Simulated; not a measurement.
# How many bands does the GW gap of PtSSe/PtSSe (1T bilayer) need?

How do accuracy and time trade against each other in G0W0 on PtSSe/PtSSe (1T bilayer)?

Program: an electronic-structure code. Level of theory: G0W0 on PBEsol, plane waves, PAW; PAW set soft_1. Results are calculated unless marked as measured.

## Step 1: The starting structure

The cell holds 6 atoms: 2 Pt, 2 S and 2 Se. Its edges and angles: a = 3.588 Å, b = 3.588 Å, c = 40.000 Å, α = 90.0°, β = 90.0°, γ = 120.0°. Regions: layer 1 (PtSSe), 3 atoms (1 Pt, 1 S and 1 Se); layer 2 (PtSSe), 3 atoms (1 Pt, 1 S and 1 Se). Vacuum lies along c.

The structure was relaxed with PBEsol-D3(BJ). The runs that relaxed it are not among those shown. Spin-orbit coupling is left out unless a step names it. The Coulomb interaction is cut off across the vacuum.

## Step 2: 265 empty bands, screening to 41 eV

G0W0 replaces the xc potential by the self-energy, built once from these orbitals. Only a window of levels is corrected, while the sums run over the empty bands that the input names. This step takes PAW set soft_1 files.

input.yaml

```yaml
crystal:
  lattice:
    - [3.5881508399, 0.0, 0.0]
    - [-1.7940754199, 3.10742978, 0.0]
    - [0.0, 0.0, 40.0]
  atoms:
    - { symbol: Pt, position: [0.0, 0.0, 0.4286556576] }
    - { symbol: S, position: [0.3333333333, 0.6666666667, 0.4586162139] }
    - { symbol: Se, position: [0.6666666667, 0.3333333333, 0.3951504528] }
    - { symbol: Pt, position: [0.6666666667, 0.3333333333, 0.5713443424] }
    - { symbol: S, position: [0.3333333333, 0.6666666667, 0.5413837861] }
    - { symbol: Se, position: [0.0, 0.0, 0.6048495472] }
  periodic: [true, true, false]
kpoints:
  mp_grid: { grid: [6, 6, 1] }
hamiltonian:
  xc: pbesol
  pseudopotentials: { kind: paw, paw: { folder: soft_1 }, xc_functional: pbe }
scf:
  occupations: { method: fixed }
gw:
  n_empty_bands: 265
  ecut_chi: 41
  qp_bands: [v2, c2]
  qp_kpoints: band_edges
  screening: { model: contour_deformation }
```

Started as:

```bash
$ dft run input.yaml --threads 8 --pin off --max-ram 17510MiB --backend cpu --events-out ev --progress --plain --runs-dir out
```

Numbers of over 12 decimals in the logs are rounded to 6 here.

Output:

```text
Engine: dft, aarch64-unknown-linux-gnu
Pseudopotentials: kind: paw
Pseudopotential: Pt, paw, valence charge 18, recommended cutoff 420 eV (normal), soft_1/Pt.paw
Pseudopotential: S, paw, valence charge 6, recommended cutoff 420 eV (normal), soft_1/S.paw
Pseudopotential: Se, paw, valence charge 16, recommended cutoff 420 eV (normal), soft_1/Se.paw
Functional definition: PBEsol
  exchange = pbesol_x
  correlation = pbesol_c
Crystal: 6 atoms, lattice volume = 445.997 Å³
Basis set: ecut = 420 eV, 8575 PW (Γ)
Bands: 48, of which v1, the nominal top of the filled ones, is band 40 counted from 1 (39 counted from 0)
Symmetry: 12 space group operations
Space group: P-3m1 (ITA 164), of the structure as read, at distance tolerance 7.6e-5 Å
k-points: 7 of 36
Non-local potential: Pt, projectors of the file, l = 0: 3, l = 1: 2, l = 2: 2, l = 3: 1
Non-local potential: S, projectors of the file, l = 0: 2, l = 1: 2, l = 2: 1
Non-local potential: Se, projectors of the file, l = 0: 2, l = 1: 2, l = 2: 3, l = 3: 1
PAW form: soft (Blöchl's): semilocal exchange-correlation on the pseudo side does not see the compensation charge
PAW frozen core: Pt, regenerated for the run's functional, and the local potential with it (the file was generated under x = pbe(κ = 0.804, μ = 0.219515), c = pbe(β = 0.066725))
PAW frozen core: S, regenerated for the run's functional, and the local potential with it (the file was generated under x = pbe(κ = 0.804, μ = 0.219515), c = pbe(β = 0.066725))
PAW frozen core: Se, regenerated for the run's functional, and the local potential with it (the file was generated under x = pbe(κ = 0.804, μ = 0.219515), c = pbe(β = 0.066725))
PAW one-centre angular grid: Pt, 590 points (default); XC on 64 Gauss nodes
PAW one-centre angular grid: S, 110 points (default); XC on 64 Gauss nodes
PAW one-centre angular grid: Se, 590 points (default); XC on 64 Gauss nodes
Initial density: superposition of atomic densities (neutral atoms: chi_scale 0, normalization atom)
Initial wavefunctions: pseudopotential atomic-orbital guess
Functional: x = pbesol(κ = 0.804, μ = 0.123457), c = pbesol(β = 0.046)
SCF iter   1: F=—  HF=-37393.372541 eV  |F-HF|=—  |Δ(HF+E_count)|=         —  Δρ=4.61e-2  dr2=1.10e1  ethr=3.10e-3  ⟨swp⟩=7.4  Hψ=1485  notcnv=0  defer=37
preconditioner: auto → Resta (q_TF=auto, 2.049 Å⁻¹)  ε∞=2.6  [insulator: Δε(μ)=1.510 eV  Ē_g=9.340 eV  n_scr=56 (ndim 8)  ℏωp=11.7 eV  f_vac=0.699  ε∞_Penn≈2.6  vacuum switching on, ρ_ref=6.3e-3 e/Å³]
SCF iter   2: F=—  HF=-37392.069299 eV  |F-HF|=—  |Δ(HF+E_count)|=    1.30e0  Δρ=2.39e-2  dr2=4.97e0  ethr=3.10e-3  ⟨swp⟩=4.6  Hψ=1004  notcnv=0  defer=36
SCF iter   3: F=—  HF=-37391.205036 eV  |F-HF|=—  |Δ(HF+E_count)|=   8.64e-1  Δρ=1.02e-2  dr2=3.54e-1  ethr=3.10e-3  ⟨swp⟩=3.7  Hψ=690  notcnv=0  defer=40
SCF iter   4: F=—  HF=-37391.218910 eV  |F-HF|=—  |Δ(HF+E_count)|=   1.39e-2  Δρ=6.21e-3  dr2=6.68e-1  ethr=4.43e-4  ⟨swp⟩=3.7  Hψ=692  notcnv=0  defer=41
SCF iter   5: F=—  HF=-37391.160684 eV  |F-HF|=—  |Δ(HF+E_count)|=   5.82e-2  Δρ=1.61e-3  dr2=5.57e-2  ethr=4.43e-4  ⟨swp⟩=3.0  Hψ=404  notcnv=0  defer=42
SCF iter   6: F=—  HF=-37391.158452 eV  |F-HF|=—  |Δ(HF+E_count)|=   2.23e-3  Δρ=2.72e-4  dr2=6.51e-4  ethr=6.96e-5  ⟨swp⟩=3.0  Hψ=543  notcnv=0  defer=42
SCF iter   7: F=—  HF=-37391.158971 eV  |F-HF|=—  |Δ(HF+E_count)|=   5.19e-4  Δρ=1.70e-4  dr2=1.81e-4  ethr=8.14e-7  ⟨swp⟩=3.1  Hψ=771  notcnv=0  defer=42
SCF iter   8: F=—  HF=-37391.158931 eV  |F-HF|=—  |Δ(HF+E_count)|=   4.01e-5  Δρ=4.72e-5  dr2=1.06e-5  ethr=2.26e-7  ⟨swp⟩=2.6  Hψ=576  notcnv=0  defer=42
SCF iter   9: F=—  HF=-37391.158934 eV  |F-HF|=—  |Δ(HF+E_count)|=   3.29e-6  Δρ=1.22e-5  dr2=1.41e-6  ethr=1.32e-8  ⟨swp⟩=4.0  Hψ=904  notcnv=0  defer=42
SCF iter  10: F=—  HF=-37391.158935 eV  |F-HF|=—  |Δ(HF+E_count)|=   1.49e-7  Δρ=3.83e-6  dr2=2.84e-7  ethr=1.76e-9  ⟨swp⟩=2.4  Hψ=499  notcnv=0  defer=42
SCF iter  11: F=-37391.158935 eV  HF=-37391.158935 eV  |F-HF|=9.02e-10  |Δ(HF+E_count)|=   6.38e-8  Δρ=7.99e-7  dr2=3.97e-9  ethr=1.25e-10  ⟨swp⟩=23.3  Hψ=2080  notcnv=0
SCF 1 converged in 11 iterations: F = -37391.158935 eV  dr2 = 3.97e-9
  greatest PAW one-centre occupation: 1.000 electrons in one spin orbital (limit 2), on the Pt atom at site 3 (counted from 0), in its partial waves of l = 0
NSCF: frozen V_eff on 7 k-points
G₀W₀ screening: q 1/7
[... further progress lines ...]
SCF converged after 11 iterations
Free energy (F): -37391.158935 eV
Harris-Foulkes:  -37391.158935 eV  (|F-HF|=9.02e-10)
Internal energy: -37391.158935 eV  (E = F + TS)
E sigma→0 (E₀):  -37391.158935 eV
Fermi energy:    -5.074503 eV
--- Per-component energies (eV) ---
  E_band       = -2642.595084
  E_kinetic    = 1625.230317
  E_local      = -331676.047493  (includes V_loc(G=0)·N_el)
  E_nonlocal   = -222.201179
  E_hartree    = 164778.371194
  E_xc         = -806.954040
  E_vxc        = -887.296251  (∫ρ·V_xc dr)
  E_paw        = -24049.083677  (= ΣΔE_a)
  E_vpaw       = -1039.021094  (= ΣTr[D̂ρ^β])
  E_aug_tail   = 0.001492  (compensation charges beyond the density's cutoff)
  E_ewald      = 152956.809587
  E_core_change = 2.714865  (= ΣΔE_core)
  E_smearing   = -0.000000  (= −TS)
  E_closure    = 0.000000  (closes the sum)
  Σ components = -37391.158935   (vs F -37391.158935, Δ=0.00e0)
--- Band table (eV; the first three rows and the last of 7) ---
  k-point 0: bands = [... 36 lower, -5.8009, -5.7193, -5.7193, -5.5889, -2.4890, -2.4890, -2.3725, -2.3725, ... 4 higher]
  k-point 1: bands = [... 36 lower, -5.9251, -5.8030, -5.7280, -5.0745, -3.8902, -3.6824, -2.8565, -2.7404, ... 4 higher]
  k-point 2: bands = [... 36 lower, -6.5453, -6.4865, -6.4388, -5.8944, -3.8209, -3.4044, -2.9204, -2.7881, ... 4 higher]
  k-point 6: bands = [... 36 lower, -6.6778, -6.6778, -6.6502, -6.1308, -4.0824, -3.7738, -3.4373, -3.4373, ... 4 higher]
  ° read free of the cell's end (the report's vacuum.weakly_bound_levels)
--- G₀W₀: contour deformation, 7 samples at zero and on the imaginary axis and 1 off it, 36 q-points, 265 empty bands' worth ---
  eigenvalues of the whole cell's RPA ε∞ on this k-mesh (on a slab, of 1 + 4πα/V) = 1.2394, 5.7895, 5.7895; static W/v taken at q = 0 is 0.343886
  bands read: the sum over 305 bands ends inside a degenerate multiplet in 2 slots, whose members it reads at an even weight; the widest, k=0: bands 305 to 306 (counted from 1) at 1/2 each
  gw.qp_kpoints: band_edges: 6 of 7 stored k-points solved, in 1 pass; an edge of the gap read off the rows below is read off those points alone
    valence top: of the k-points left out ik 3 came nearest to being solved in a further pass, in band 40 (counted from 1, as in the quasiparticle table): it holds the edge there only if its correction is more favourable than any solved in that band by at least 1.671 eV; those differ by 0.060 eV
    conduction bottom: of the k-points left out ik 3 came nearest to being solved in a further pass, in band 41 (counted from 1, as in the quasiparticle table): it holds the edge there only if its correction is more favourable than any solved in that band by at least 1.010 eV; those differ by 0.080 eV
    ik  band        ε_KS         Σx   Σc(E_QP)       V_xc       Z   E_QP_lin       E_QP  E_QP is
     0    39     -5.7193   -18.1509     1.7922   -16.4989  0.7203    -5.5799    -5.5792  root
     0    40     -5.5889   -18.9173     2.1437   -16.8883  0.7070    -5.4748    -5.4743  root
     0    41     -2.4890   -16.8192    -2.9606   -20.6213  0.6897    -1.6065    -1.6475  root
     0    42     -2.4890   -16.8192    -2.9606   -20.6213  0.6897    -1.6065    -1.6475  root
     1    39     -5.7280   -20.0342     2.1836   -17.9796  0.7211    -5.5996    -5.5990  root
     1    40     -5.0745   -20.3705     2.1397   -18.3820  0.7187    -4.9241    -4.9233  root
     1    41     -3.8902   -16.0650    -2.4467   -19.2735  0.7315    -3.0987    -3.1285  root
     1    42     -3.6824   -16.2817    -2.5897   -19.6688  0.7256    -2.8460    -2.8849  root
     2    39     -6.4388   -21.9012     3.0722   -18.8413  0.6959    -6.4265    -6.4264  root
     2    40     -5.8944   -21.4207     2.5911   -18.9234  0.7078    -5.8010    -5.8006  root
     2    41     -3.8209   -16.6295    -2.6142   -20.0294  0.7281    -3.0030    -3.0351  root
     2    42     -3.4044   -16.4693    -2.6967   -19.9645  0.7143    -2.5656    -2.6060  root
     4    39     -5.8910   -20.8245     2.5464   -18.3277  0.7110    -5.8415    -5.8414  root
     4    40     -5.2873   -20.6666     2.2543   -18.5522  0.7192    -5.1481    -5.1474  root
     4    41     -3.8300   -15.4088    -2.6888   -18.8757  0.7270    -3.0193    -3.0519  root
     4    42     -3.8191   -15.2756    -2.7311   -18.7701  0.7278    -3.0246    -3.0557  root
     5    39     -6.3445   -23.2291     3.2021   -20.0700  0.7042    -6.3016    -6.3014  root
     5    40     -5.9892   -22.7865     2.9266   -19.9514  0.7083    -5.8980    -5.8977  root
     5    41     -3.8278   -15.9247    -2.6734   -19.3662  0.7249    -3.0280    -3.0597  root
     5    42     -3.6414   -15.7761    -2.7719   -19.3262  0.7197    -2.8230    -2.8632  root
     6    39     -6.6502   -26.0274     3.9771   -22.0841  0.6890    -6.6165    -6.6164  root
     6    40     -6.1308   -25.1331     3.4692   -21.7567  0.7041    -6.0386    -6.0381  root
     6    41     -4.0824   -16.3550    -2.7452   -19.8939  0.7254    -3.2550    -3.2887  root
     6    42     -3.7738   -15.5172    -2.8355   -19.1401  0.7171    -2.9494    -2.9864  root
```

Elapsed: 63 s, on 8 threads of Arm Neoverse V1, shared host; peak memory 3.3 GiB.

In the SCF lines HF is the Harris–Foulkes energy and dr2 the Hartree energy of the density residual, in eV; the loop may stop once dr2 is under the threshold and the program's other checks hold. Hψ counts applications of the Hamiltonian.

Numbers from this step:

- bands summed: 305
- plane waves in the screening matrix: 239
- q-points in the mesh: 36
- G0W0 gap on the mesh: 1.635 eV
- k of the valence top: 0, 0.1667, 0
- k of the conduction bottom: 0.3333, 0.3333, 0
- starting gap on the mesh: 0.9921 eV
- Z at the valence top: 0.7187
- Z at the conduction bottom: 0.7254
- least direct G0W0 gap on the computed points: 1.795 eV

The gap on the mesh goes from 0.99 eV to 1.63 eV, a correction of +0.64 eV. Between the two edge states, bare exchange in place of the xc potential would open the gap by 5.53 eV, and correlation takes back 4.88 eV.

## Step 3: 657 empty bands, screening to 75 eV

Bands and screening cutoff are moved together, since each hides the error of the other.

input.yaml: that of step 2 with these lines changed.

```diff
@@ -20,5 +20,6 @@
   occupations: { method: fixed }
+  convergence: { dr2_threshold: 1.0e-10 }
 gw:
-  n_empty_bands: 265
-  ecut_chi: 41
+  n_empty_bands: 657
+  ecut_chi: 75.0
   qp_bands: [v2, c2]
```

Output:

```text
[...]
Crystal: 6 atoms, lattice volume = 445.997 Å³
Basis set: ecut = 420 eV, 8575 PW (Γ)
Bands: 48, of which v1, the nominal top of the filled ones, is band 40 counted from 1 (39 counted from 0)
[... 1 set-up line as in the run before ...]
[...]
k-points: 7 of 36
[...]
SCF iter   1: F=—  HF=-37393.372541 eV  |F-HF|=—  |Δ(HF+E_count)|=         —  Δρ=4.61e-2  dr2=1.10e1  ethr=3.10e-3  ⟨swp⟩=7.4  Hψ=1485  notcnv=0  defer=37
[...]
SCF iter  14: F=-37391.158935 eV  HF=-37391.158935 eV  |F-HF|=4.66e-10  |Δ(HF+E_count)|=  1.38e-10  Δρ=3.84e-8  dr2=2.42e-11  ethr=1.00e-12  ⟨swp⟩=22.4  Hψ=1942  notcnv=0
SCF 1 converged in 14 iterations: F = -37391.158935 eV  dr2 = 2.42e-11
[...]
NSCF: frozen V_eff on 7 k-points
G₀W₀ screening: q 1/7
[... further progress lines ...]
SCF converged after 14 iterations
Free energy (F): -37391.158935 eV
[...]
Internal energy: -37391.158935 eV  (E = F + TS)
E sigma→0 (E₀):  -37391.158935 eV
Fermi energy:    -5.074489 eV
[...]
--- Band table (eV; the first three rows and the last of 7) ---
  k-point 0: bands = [... 36 lower, -5.8008, -5.7193, -5.7193, -5.5889, -2.4890, -2.4890, -2.3725, -2.3725, ... 4 higher]
  k-point 1: bands = [... 36 lower, -5.9250, -5.8030, -5.7279, -5.0745, -3.8902, -3.6824, -2.8565, -2.7404, ... 4 higher]
  k-point 2: bands = [... 36 lower, -6.5453, -6.4864, -6.4387, -5.8944, -3.8209, -3.4044, -2.9204, -2.7881, ... 4 higher]
  k-point 6: bands = [... 36 lower, -6.6778, -6.6778, -6.6502, -6.1308, -4.0823, -3.7738, -3.4372, -3.4372, ... 4 higher]
  ° read free of the cell's end (the report's vacuum.weakly_bound_levels)
[...]
0    39     -5.7193   -18.1509     1.4667   -16.4989  0.7147    -5.9060    -5.9047  root
     0    40     -5.5889   -18.9174     1.8615   -16.8883  0.6999    -5.7577    -5.7565  root
     0    41     -2.4890   -16.8192    -3.2384   -20.6213  0.6839    -1.9047    -1.9253  root
     0    42     -2.4890   -16.8192    -3.2384   -20.6213  0.6839    -1.9047    -1.9253  root
     1    39     -5.7279   -20.0342     1.8671   -17.9795  0.7157    -5.9169    -5.9155  root
     1    40     -5.0745   -20.3705     1.8294   -18.3820  0.7117    -5.2345    -5.2336  root
     1    41     -3.8902   -16.0650    -2.6892   -19.2735  0.7267    -3.3597    -3.3709  root
     1    42     -3.6824   -16.2816    -2.8339   -19.6688  0.7206    -3.1142    -3.1291  root
[...]
6    39     -6.6502   -26.0274     3.7354   -22.0841  0.6844    -6.8611    -6.8581  root
     6    40     -6.1308   -25.1331     3.2026   -21.7567  0.6984    -6.3063    -6.3047  root
     6    41     -4.0823   -16.3550    -2.9855   -19.8939  0.7204    -3.5157    -3.5290  root
     6    42     -3.7738   -15.5172    -3.0864   -19.1401  0.7118    -3.2223    -3.2373  root
```

Wall time 5.1 min (8 threads); peak memory 8.9 GiB.

This step gave:

* bands summed: 697
* plane waves in the screening matrix: 711
* q-points in the mesh: 36
* G0W0 gap on the mesh: 1.705 eV
* k of the valence top: 0, 0.1667, 0
* k of the conduction bottom: 0.3333, 0.3333, 0
* starting gap on the mesh: 0.9921 eV
* Z at the valence top: 0.7117
* Z at the conduction bottom: 0.7204
* least direct G0W0 gap on the computed points: 1.863 eV

Against the run with 6×6×1 mesh, 265 empty bands, screening to 41 eV, PAW set soft_1 files, the gap moves by +0.07 eV.

## Step 4: The runs together

Times are wall times on 8 threads of Arm Neoverse V1, shared host, good to a factor of about two.

```
 mesh           files            frequency  bands summed  cutoff (eV)  start (eV)  G0W0 (eV)     time  host memory (GiB)
6×6×1  PAW set soft_1  contour deformation           305           41       0.992      1.635     63 s                3.3
6×6×1  PAW set soft_1  contour deformation           697           75       0.992      1.705  5.1 min                8.9
```

How the two edges are built up, in eV (the quasiparticle level is the starting level plus Σx plus Σc less Vxc):

```
      run               edge  start      Σx     Σc     Vxc     Z     QP
305 bands        valence top  -5.07  -20.37   2.14  -18.38  0.72  -4.92
305 bands  conduction bottom  -4.08  -16.36  -2.75  -19.89  0.73  -3.29
697 bands        valence top  -5.07  -20.37   1.83  -18.38  0.71  -5.23
697 bands  conduction bottom  -4.08  -16.36  -2.99  -19.89  0.72  -3.53
```

## Step 5: Results

| Quantity | Value |
| --- | --- |
| 305 bands, 41 eV | 1.635 eV |
| 697 bands, 75 eV | 1.705 eV |
| estimated limit in bands and cutoff | 1.76 eV |
| mesh and start | 6×6×1, PBEsol |

**Reading.** A line in one over the bands through the two rungs gives 1.76 eV, +0.05 eV from the top rung; with two points alone it is an unchecked estimate. The rungs stand 0.12 eV (305 bands) and 0.05 eV (697 bands) from it. From 305 to 697 bands the gap moves by +0.07 eV while the time grows 4.8-fold. Σc changes by −0.31 eV at the valence top and −0.24 eV at the conduction bottom, so the levels themselves move more than the gap between them. The 6×6×1 mesh misses a band edge: over a band path and its finer mesh (run apart) the PBEsol gap is 0.79 eV, so the G0W0 gap over the zone may lie about 0.20 eV below its value on the mesh. The mesh in the plane is coarse for a sheet; gap and any exciton binding can still move on denser ones. The runs have no spin polarisation. For a closed low-spin shell that is the natural state; where a d or f shell is open it is a constraint, and the gap is then not the crystal's own. With d states at the gap, one-shot GW leans hard on its start. The many-body steps are scalar-relativistic: spin-orbit coupling is not in them.

[Paths, hosts, dates, memory and timing lines, banners, echoed tables and standing remarks are left out of the program output.]

[Logs are printed without paths, hosts, clocks, repeated set-up lines and the standing remarks that a program may print on its own settings, such as how far it seeks lower states.]

[Runs of the session that timed out or met a known fault of the program may be left out.]

[Cells called generated may have been cut or substituted from an entry of the Crystallography Open Database or the Materials Project.]

[Hosts, paths, dates, database ids (printed as entryN), source tags and the programs' standing remarks are cut or masked in the printed files.]
